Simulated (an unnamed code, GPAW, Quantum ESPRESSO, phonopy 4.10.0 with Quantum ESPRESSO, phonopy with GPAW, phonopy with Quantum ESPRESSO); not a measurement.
# SrTi (Pm-3m): frozen phonons in the unit cell

Aim: the zone-centre modes of SrTi (Pm-3m) from the forces on displaced atoms, in more than one program.

Calculated with Quantum ESPRESSO 7.5; DFT LDA, plane waves, GBRV ultrasoft pseudopotentials (first level).

The structure was built from a prototype and need not be the compound's stable phase.

## 1. Starting point

The structure is cubic, space group Pm-3m (No. 221). The conventional cell has a = 4.099 Å, b = 4.099 Å, c = 4.099 Å, α = 90.00°, β = 90.00°, γ = 90.00°. Sr has 8 Ti at 3.55 Å nearest. Ti has 8 Sr at 3.55 Å nearest. Farther neighbours are not listed.

## 2. A probe with smearing

A cheap run with smearing and empty bands tells whether the crystal has a gap, which sets the smearing width and the k meshes later on.

This step: DFT LDA, scalar-relativistic, plane waves, PAW; PAW set soft_1 (unnamed code).

Contents of input.yaml:

```yaml
crystal:
  lattice:
    - [4.09908764, 0.0, 0.0]
    - [0.0, 4.09908764, 0.0]
    - [0.0, 0.0, 4.09908764]
  atoms:
    - { symbol: Sr, position: [0.0, 0.0, 0.0] }
    - { symbol: Ti, position: [0.5, 0.5, 0.5] }
kpoints:
  mp_grid: { grid: [4, 4, 4] }
hamiltonian:
  xc: lda
  pseudopotentials: { kind: paw, paw: { folder: soft_1 }, xc_functional: pbe }
scf:
  occupations: { method: gaussian, width: 0.1 }
output:
  forces: true
  stress: true
  eigenvalues: true
```

On the command line:

```console
$ dft run input.yaml --threads 4 --pin off --max-ram 9216MiB --backend cpu --events-out ev --progress --plain --runs-dir out
```

Numbers of over 12 decimals in the logs are rounded to 6 here.

What it wrote:

```text
Engine: dft, aarch64-unknown-linux-gnu
Pseudopotentials: kind: paw
Pseudopotential: Sr, paw, valence charge 10, recommended cutoff 420 eV (normal), soft_1/Sr.paw
Pseudopotential: Ti, paw, valence charge 12, recommended cutoff 420 eV (normal), soft_1/Ti.paw
Functional definition: SPW92
  exchange = slater_x
  correlation = pw_c
Crystal: 2 atoms, lattice volume = 68.875 Å³
Basis set: ecut = 420 eV, 1357 PW (Γ)
Bands: 15, of which v1, the nominal top of the filled ones, is band 11 counted from 1 (10 counted from 0)
Symmetry: 48 space group operations
Space group: Pm-3m (ITA 221), of the structure as read, at distance tolerance 4.1e-5 Å
k-points: 10 of 64
Non-local potential: Sr, projectors of the file, l = 0: 3, l = 1: 2, l = 2: 2
Non-local potential: Ti, projectors of the file, l = 0: 3, l = 1: 2, l = 2: 3, l = 3: 1
PAW form: soft (Blöchl's): semilocal exchange-correlation on the pseudo side does not see the compensation charge
[...]
E_ewald      = -1554.041605
  E_core_change = 0.620086  (= ΣΔE_core)
  E_smearing   = -0.046405  (= −TS)
  E_closure    = -0.000000  (closes the sum)
  Σ components = -5892.266398   (vs F -5892.266398, Δ=0.00e0)
--- Forces (eV/Å), atoms counted from 1 ---
  atom   1  Sr    -0.00000000     0.00000000     0.00000000
  atom   2  Ti     0.00000000    -0.00000000    -0.00000000
  max |Σ_I F_I| component: 5.79e-29 eV/Å
--- Stress (GPa, compression-positive) ---
       -5.645429       0.000000       0.000000
        0.000000      -5.645429       0.000000
        0.000000       0.000000      -5.645429
  P = ⅓ Tr σ = -5.6454 GPa (-56.454 kbar)
--- Band table (eV; the first three rows and the last of 10) ---
  k-point 0: bands = [... 7 lower, -10.3324, 2.6075, 6.0584, 6.0584, 7.4723, 7.4723, 7.4723, 9.8384]
  k-point 1: bands = [... 7 lower, -10.3253, 3.3110, 6.1587, 6.3437, 7.3793, 7.3793, 7.5516, 9.0058]
  k-point 2: bands = [... 7 lower, -10.3182, 4.9523, 5.1360, 6.7393, 7.2967, 7.2967, 7.6356, 8.1052]
  k-point 9: bands = [... 7 lower, -10.4724, 6.7213, 6.7213, 6.7213, 6.9792, 6.9792, 6.9792, 8.0148]
[key lines of the parts left out:]
SCF converged after 8 iterations
Free energy (F): -5892.266398 eV
Fermi energy:    6.834311 eV
```

The job ended after 0.46 s (4 threads of Arm Neoverse V1, shared host; peak memory 0.3 GiB).

Numbers from this step:

| Property | Result |
| --- | --- |
| pressure | -5.645 GPa |
| volume per atom | 34.44 Å³ |
| gap on the k-mesh | 0 eV |

No gap opens on this mesh, so smearing is kept; the start stands at -5.6 GPa.

## 3. The level's own cell, Quantum ESPRESSO LDA

A level has its own equilibrium cell, which is sought here; levels that aren't relaxed below take the first one's cell. Plane waves with GBRV ultrasoft potentials: the basis doesn't move with the atoms and converges with the cutoff.

This step: DFT LDA, plane waves, GBRV ultrasoft pseudopotentials (Quantum ESPRESSO 7.5).

Contents of relax.py:

```python
import os
import numpy as np
from ase.io import read, write
from ase.calculators.espresso import Espresso, EspressoProfile
from ase.constraints import FixSymmetry
from ase.optimize import BFGS
from ase.filters import FrechetCellFilter

def calculator(label):
    return Espresso(profile=EspressoProfile(command='mpirun -n 4 pw.x -nk 4', pseudo_dir=os.path.abspath('pseudo')), directory=label,
                    pseudopotentials={'Sr': 'Sr.upf', 'Ti': 'Ti.upf'}, kpts=(10, 10, 10),
                    input_data=dict(ecutwfc=54.0, ecutrho=324.0, occupations='smearing', smearing='fd', degauss=0.00735, conv_thr=1e-10,
                                    mixing_beta=0.7, electron_maxstep=200, tprnfor=True, tstress=True, disk_io='none'))

atoms = read('POSCAR')
atoms.set_constraint(FixSymmetry(atoms, symprec=1e-3))
atoms.calc = calculator('relax')
opt = BFGS(FrechetCellFilter(atoms), trajectory='relax.traj')
if not opt.run(fmax=0.002, steps=80):
    raise RuntimeError('relaxation not converged')
print('cell', atoms.cell.cellpar().round(4), 'volume per atom', round(atoms.get_volume() / len(atoms), 4))
```

Contents of POSCAR:

```
Sr Ti
 1.0000000000000000
     4.0990876399999996    0.0000000000000000    0.0000000000000000
     0.0000000000000000    4.0990876399999996    0.0000000000000000
     0.0000000000000000    0.0000000000000000    4.0990876399999996
 Sr  Ti 
   1   1
Direct
  0.0000000000000000  0.0000000000000000  0.0000000000000000
  0.5000000000000000  0.5000000000000000  0.5000000000000000
```

On the command line:

```console
$ python relax.py
```

What it wrote:

```text
[clock times left out]
Step          Energy          fmax
BFGS:    0    -2575.300545        1.156751
BFGS:    1    -2575.355312        1.060665
BFGS:    2    -2575.598951        0.238695
BFGS:    3    -2575.609436        0.034070
BFGS:    4    -2575.609596        0.001275
cell [ 3.7658  3.7658  3.7658 90.     90.     90.    ] volume per atom 26.7016
```

Step by step:

| step | energy less that of the first step (eV) | volume (Å³) |
| --- | --- | --- |
| 1 | 0.0000 | 68.88 |
| 2 | -0.0548 | 67.19 |
| 3 | -0.2984 | 51.11 |
| 4 | -0.3089 | 53.74 |
| 5 | -0.3091 | 53.40 |

| conventional cell, symmetrised | before | after | change |
| --- | --- | --- | --- |
| a (Å) | 4.099 | 3.766 | -8.1 % |
| b (Å) | 4.099 | 3.766 | -8.1 % |
| c (Å) | 4.099 | 3.766 | -8.1 % |
| volume (Å³/atom) | 34.44 | 26.70 | -22.5 % |

Final coordinates:

```
Sr Ti
1.0
     3.76579    0.00000    0.00000
     0.00000    3.76579    0.00000
     0.00000    0.00000    3.76579
Sr Ti
1 1
Direct
  0.00000 0.00000 0.00000
  0.50000 0.50000 0.50000
```

Worked out from the results:

```
volume per atom : 26.70 Å³
```

The cutoff is raised for this step, since the stress converges more slowly than the forces and a low one would shrink the cell.

## 4. Forces on displaced atoms, Quantum ESPRESSO LDA (own cell)

At the zone centre all cells move alike, so single atoms of the unit cell are moved, by 0.02 Å along the few directions that symmetry leaves unlike.

Contents of forces.py:

```python
import os
import numpy as np
from ase.io import read, write
from ase.calculators.espresso import Espresso, EspressoProfile
from glob import glob

def calculator(label):
    return Espresso(profile=EspressoProfile(command='mpirun -n 4 pw.x -nk 4', pseudo_dir=os.path.abspath('pseudo')), directory=label,
                    pseudopotentials={'Sr': 'Sr.upf', 'Ti': 'Ti.upf'}, kpts=(10, 10, 10),
                    input_data=dict(ecutwfc=40.0, ecutrho=240.0, occupations='smearing', smearing='fd', degauss=0.00735, conv_thr=1e-10,
                                    mixing_beta=0.7, electron_maxstep=200, tprnfor=True, tstress=False, disk_io='none'))

forces = []
for name in sorted(glob('POSCAR-*')):
    atoms = read(name, format='vasp')
    atoms.calc = calculator(name.replace('POSCAR', 'disp'))
    forces.append(atoms.get_forces())
    print(name, 'energy', round(atoms.get_potential_energy(), 6), 'eV  largest force', round(float(abs(forces[-1]).max()), 5), 'eV/A', flush=True)
np.save('forces.npy', np.array(forces))
```

Contents of POSCAR:

```
Sr Ti
 1.0000000000000000
     3.7657891000000010    0.0000000000000000    0.0000000000000000
     0.0000000000000000    3.7657891000000010    0.0000000000000000
     0.0000000000000000    0.0000000000000000    3.7657891000000010
 Sr  Ti 
   1   1
Direct
  0.0000000000000000  0.0000000000000000  0.0000000000000000
  0.5000000000000000  0.5000000000000000  0.5000000000000000
```

Contents of displace.py:

```python
import phonopy
from phonopy.interface.calculator import read_crystal_structure, write_supercells_with_displacements

cell, info = read_crystal_structure('POSCAR', interface_mode='vasp')
ph = phonopy.Phonopy(cell, supercell_matrix=[1, 1, 1], primitive_matrix='P')
ph.generate_displacements(distance=0.02)
write_supercells_with_displacements('vasp', ph.supercell, ph.supercells_with_displacements)
ph.save('phonopy_disp.yaml')
print(len(ph.supercells_with_displacements), 'displaced supercells of', len(ph.supercell), 'atoms')
```

On the command line:

```console
$ python displace.py
$ python forces.py
```

What it wrote:

```text
POSCAR-001 energy -2575.607143 eV  largest force 0.06682 eV/A
POSCAR-002 energy -2575.607078 eV  largest force 0.06687 eV/A
```

The largest force component is 0.067 eV/Å. The forces are taken at 40 Ry, well under the cutoff of the relaxation, so they carry a larger basis error.

## 5. From forces to phonons, Quantum ESPRESSO LDA (own cell)

Forces over shifts give the constants, symmetry fills in the rest, and the drift of the forces is removed so that the acoustic modes vanish at Γ.

Contents of phonons.py:

```python
import numpy as np
import phonopy

ph = phonopy.load('phonopy_disp.yaml', produce_fc=False, is_nac=False)
f = np.load('forces.npy')
ph.forces = f - f.mean(axis=1, keepdims=True)
ph.produce_force_constants()
ph.symmetrize_force_constants()
ph.run_qpoints([[0, 0, 0]])
print('THz', np.round(ph.qpoints.frequencies[0], 3))
ph.set_irreps([0, 0, 0], degeneracy_tolerance=0.05)
ph.show_irreps()
```

On the command line:

```console
$ python phonons.py
```

What it wrote:

```text
THz [-0.     0.     0.     5.137  5.137  5.137]

-------------------------------
  Irreducible representations
-------------------------------
q-point: [0. 0. 0.]
Point group: m-3m
Point group at q-point: m-3m

Original rotation matrices:

     1         2         3         4         5         6
 --------  --------  --------  --------  --------  --------
  1  0  0  -1  0  0   0 -1  0   0  1  0  -1  0  0   1  0  0
  0  1  0   0 -1  0   1  0  0  -1  0  0   0 -1  0   0  1  0
  0  0  1   0  0 -1   0  0  1   0  0 -1   0  0  1   0  0 -1

     7         8         9        10        11        12
 --------  --------  --------  --------  --------  --------
  0  1  0   0 -1  0   1  0  0  -1  0  0   0 -1  0   0  1  0
 -1  0  0   1  0  0   0 -1  0   0  1  0  -1  0  0   1  0  0
  0  0  1   0  0 -1   0  0 -1   0  0  1   0  0 -1   0  0  1

    13        14        15        16        17        18
 --------  --------  --------  --------  --------  --------
 -1  0  0   1  0  0   0  1  0   0 -1  0   0  0  1   0  0 -1
  0  1  0   0 -1  0   1  0  0  -1  0  0   1  0  0  -1  0  0
  0  0 -1   0  0  1   0  0 -1   0  0  1   0  1  0   0 -1  0

    19        20        21        22        23        24
 --------  --------  --------  --------  --------  --------
  0  0  1   0  0 -1   0  0  1   0  0 -1   0  0  1   0  0 -1
  0 -1  0   0  1  0  -1  0  0   1  0  0   0  1  0   0 -1  0
  1  0  0  -1  0  0   0 -1  0   0  1  0  -1  0  0   1  0  0

    25        26        27        28        29        30
 --------  --------  --------  --------  --------  --------
  0  0 -1   0  0  1   0  0 -1   0  0  1   0  0 -1   0  0  1
  1  0  0  -1  0  0   0 -1  0   0  1  0  -1  0  0   1  0  0
  0 -1  0   0  1  0  -1  0  0   1  0  0   0  1  0   0 -1  0

    31        32        33        34        35        36
 --------  --------  --------  --------  --------  --------
  0  0 -1   0  0  1   0  1  0   0 -1  0   1  0  0  -1  0  0
[...]
37        38        39        40        41        42
 --------  --------  --------  --------  --------  --------
[...]
43        44        45        46        47        48
 --------  --------  --------  --------  --------  --------
[...]
Transformation matrix:

 1.000  0.000  0.000
 0.000  1.000  0.000
 0.000  0.000  1.000

Rotation matrices after transformation matrix:

     E         i        C4        S4       C4^2       sgh
 --------  --------  --------  --------  --------  --------
[...]
C4        S4       C4^2       sgh       C2        sgd
 --------  --------  --------  --------  --------  --------
[...]
C4^2       sgh       C2        sgd       C3        S6
 --------  --------  --------  --------  --------  --------
[...]
C2        sgd       C3        S6        C4        S4
 --------  --------  --------  --------  --------  --------
[...]
C3        S6        C2        sgd       C3        S6
 --------  --------  --------  --------  --------  --------
[...]
C4        S4        C3        S6        C4        S4
 --------  --------  --------  --------  --------  --------
[...]
0  1  0   0 -1  0   0  0  1   0  0 -1   0  0  1   0  0 -1
  1  0  0  -1  0  0   1  0  0  -1  0  0   0 -1  0   0  1  0

    C3        S6        C2        sgd       C3        S6
 --------  --------  --------  --------  --------  --------
  0 -1  0   0  1  0  -1  0  0   1  0  0   0 -1  0   0  1  0
  0  0  1   0  0 -1   0  0  1   0  0 -1   0  0 -1   0  0  1
 -1  0  0   1  0  0   0  1  0   0 -1  0   1  0  0  -1  0  0

    C2        sgd       C3        S6        C4        S4
 --------  --------  --------  --------  --------  --------
 -1  0  0   1  0  0   0  1  0   0 -1  0   1  0  0  -1  0  0
  0  0 -1   0  0  1   0  0 -1   0  0  1   0  0 -1   0  0  1
  0 -1  0   0  1  0  -1  0  0   1  0  0   0  1  0   0 -1  0

Character table:

  1 (   0.000): T1u
    ( 3,   0.0) ( 3, 180.0) ( 1,   0.0) ( 1, 180.0) ( 1, 180.0) ( 1,   0.0)
    ( 1,   0.0) ( 1, 180.0) ( 1, 180.0) ( 1,   0.0) ( 1, 180.0) ( 1,   0.0)
    ( 1, 180.0) ( 1,   0.0) ( 1, 180.0) ( 1,   0.0) ( 0,   0.0) ( 0,   0.0)
    ( 1, 180.0) ( 1,   0.0) ( 0,   0.0) ( 0,   0.0) ( 1,   0.0) ( 1, 180.0)
    ( 0,   0.0) ( 0,   0.0) ( 1, 180.0) ( 1,   0.0) ( 0,   0.0) ( 0,   0.0)
    ( 1,   0.0) ( 1, 180.0) ( 0,   0.0) ( 0,   0.0) ( 1,   0.0) ( 1, 180.0)
    ( 0,   0.0) ( 0,   0.0) ( 1, 180.0) ( 1,   0.0) ( 0,   0.0) ( 0,   0.0)
    ( 1, 180.0) ( 1,   0.0) ( 0,   0.0) ( 0,   0.0) ( 1,   0.0) ( 1, 180.0)

  4 (   5.137): T1u
    ( 3,   0.0) ( 3, 180.0) ( 1,   0.0) ( 1, 180.0) ( 1, 180.0) ( 1,   0.0)
    ( 1,   0.0) ( 1, 180.0) ( 1, 180.0) ( 1,   0.0) ( 1, 180.0) ( 1,   0.0)
    ( 1, 180.0) ( 1,   0.0) ( 1, 180.0) ( 1,   0.0) ( 0,   0.0) ( 0,   0.0)
    ( 1, 180.0) ( 1,   0.0) ( 0,   0.0) ( 0,   0.0) ( 1,   0.0) ( 1, 180.0)
    ( 0,   0.0) ( 0,   0.0) ( 1, 180.0) ( 1,   0.0) ( 0,   0.0) ( 0,   0.0)
    ( 1,   0.0) ( 1, 180.0) ( 0,   0.0) ( 0,   0.0) ( 1,   0.0) ( 1, 180.0)
    ( 0,   0.0) ( 0,   0.0) ( 1, 180.0) ( 1,   0.0) ( 0,   0.0) ( 0,   0.0)
    ( 1, 180.0) ( 1,   0.0) ( 0,   0.0) ( 0,   0.0) ( 1,   0.0) ( 1, 180.0)
```

Worked out from the results:

| Item | Value |
| --- | --- |
| highest optical zone-centre mode (no LO-TO term) | 171.3 cm⁻¹ |
| lowest optical zone-centre mode | 171.3 cm⁻¹ |

No LO-TO term; unit eigenvectors of the mass-weighted matrix. Modes at Γ, with each element's share of the kinetic energy:

| mode | frequency (cm⁻¹) | symmetry | Sr % | Ti % |
| --- | --- | --- | --- | --- |
| 1 | 0.0 | T1u | 65 | 35 |
| 2 | 0.0 | T1u | 65 | 35 |
| 3 | 0.0 | T1u | 65 | 35 |
| 4 | 171.3 | T1u | 35 | 65 |
| 5 | 171.3 | T1u | 35 | 65 |
| 6 | 171.3 | T1u | 35 | 65 |

Displacements in mode 6 (171.3 cm⁻¹), the largest set to 1:
```
Sr1 -0.55  0.00  0.00
Ti2  1.00  0.00  0.00
```

The lowest optical mode at Γ lies at 171 cm⁻¹.

## 6. The level's own cell, GPAW LDA

A level has its own equilibrium cell, which is sought here; levels that aren't relaxed below take the first one's cell. Plane waves don't move with the atoms and converge with the cutoff; the PAW setups add fixed atomic parts.

This step: DFT LDA, scalar-relativistic, plane waves, GPAW PAW setups (GPAW 26.7.0).

Contents of relax.py:

```python
import os
import numpy as np
from ase.io import read, write
from gpaw import GPAW, PW, FermiDirac
from ase.constraints import FixSymmetry
from ase.optimize import BFGS
from ase.filters import FrechetCellFilter

def calculator(label):
    return GPAW(mode=PW(650), xc='LDA', kpts={'size': (12, 12, 12), 'gamma': True}, occupations=FermiDirac(0.1),
                convergence={'forces': 1e-4, 'density': 1e-7}, maxiter=200, txt=label + '.txt')

atoms = read('POSCAR')
atoms.set_constraint(FixSymmetry(atoms, symprec=1e-3))
atoms.calc = calculator('relax')
opt = BFGS(FrechetCellFilter(atoms), trajectory='relax.traj')
if not opt.run(fmax=0.002, steps=80):
    raise RuntimeError('relaxation not converged')
print('cell', atoms.cell.cellpar().round(4), 'volume per atom', round(atoms.get_volume() / len(atoms), 4))
```

POSCAR is that of step 4.

On the command line:

```console
$ mpirun -n 4 gpaw python relax.py
```

What it wrote:

```text
[clock times left out]
Step          Energy          fmax
BFGS:    0       -7.447287        0.021976
BFGS:    1       -7.447386        0.019415
BFGS:    2       -7.447791        0.000091
cell [ 3.7709  3.7709  3.7709 90.     90.     90.    ] volume per atom 26.8097
cell [ 3.7709  3.7709  3.7709 90.     90.     90.    ] volume per atom 26.8097
cell [ 3.7709  3.7709  3.7709 90.     90.     90.    ] volume per atom 26.8097
cell [ 3.7709  3.7709  3.7709 90.     90.     90.    ] volume per atom 26.8097
```

Step by step:

| step | energy less that of the first step (eV) | volume (Å³) |
| --- | --- | --- |
| 1 | 0.0000 | 53.40 |
| 2 | -0.0001 | 53.43 |
| 3 | -0.0005 | 53.62 |

| conventional cell, symmetrised | before | after | change |
| --- | --- | --- | --- |
| a (Å) | 3.766 | 3.771 | +0.1 % |
| b (Å) | 3.766 | 3.771 | +0.1 % |
| c (Å) | 3.766 | 3.771 | +0.1 % |
| volume (Å³/atom) | 26.70 | 26.81 | +0.4 % |

The relaxed structure:

```
CELL_PARAMETERS angstrom
3.77086 0.00000 0.00000
0.00000 3.77086 0.00000
0.00000 0.00000 3.77086
ATOMIC_POSITIONS crystal
Sr 0.00000 0.00000 0.00000
Ti 0.50000 0.50000 0.50000
```

Numbers from this step:

```
volume per atom : 26.81 Å³
```

Its volume is 0.4 % above that of the first level. The cutoff is raised for this step, since the stress converges more slowly than the forces and a low one would shrink the cell.

## 7. Forces on displaced atoms, GPAW LDA (own cell)

Contents of forces.py:

```python
import os
import numpy as np
from ase.io import read, write
from gpaw import GPAW, PW, FermiDirac
from glob import glob
from ase.parallel import parprint, world

def calculator(label):
    return GPAW(mode=PW(600), xc='LDA', kpts={'size': (12, 12, 12), 'gamma': True}, occupations=FermiDirac(0.1),
                convergence={'forces': 1e-4, 'density': 1e-7}, maxiter=200, txt=label + '.txt')

forces = []
for name in sorted(glob('POSCAR-*')):
    atoms = read(name, format='vasp')
    atoms.calc = calculator(name.replace('POSCAR', 'disp'))
    forces.append(atoms.get_forces())
    parprint(name, 'energy', round(atoms.get_potential_energy(), 6), 'eV  largest force', round(float(abs(forces[-1]).max()), 5), 'eV/A', flush=True)
if world.rank == 0:
    np.save('forces.npy', np.array(forces))
```

Contents of POSCAR:

```
Sr Ti
 1.0000000000000000
     3.7708637999999981    0.0000000000000000    0.0000000000000000
     0.0000000000000000    3.7708637999999981    0.0000000000000000
     0.0000000000000000    0.0000000000000000    3.7708637999999981
 Sr  Ti 
   1   1
Direct
  0.0000000000000000  0.0000000000000000  0.0000000000000000
  0.5000000000000000  0.5000000000000000  0.5000000000000000
```

displace.py is that of step 4.

On the command line:

```console
$ python displace.py
$ mpirun -n 4 gpaw python forces.py
```

What it wrote:

```text
POSCAR-001 energy -7.348825 eV  largest force 0.06708 eV/A
POSCAR-002 energy -7.348825 eV  largest force 0.06708 eV/A
```

Numbers from this step:

| Quantity | Value |
| --- | --- |
| net force left over, by displaced cell | 0, 0 eV/Å |

The largest force component is 0.067 eV/Å.

(Part 1 of 2 ends here.)

[Host names and launcher messages were left out of these logs when they were recorded.]

[Logs are printed without paths, hosts, clocks, repeated set-up lines and the standing remarks that a program may print on its own settings, such as how far it seeks lower states.]

[Hosts, paths, dates, database ids (printed as entryN), source tags and the programs' standing remarks are cut or masked in the printed files.]
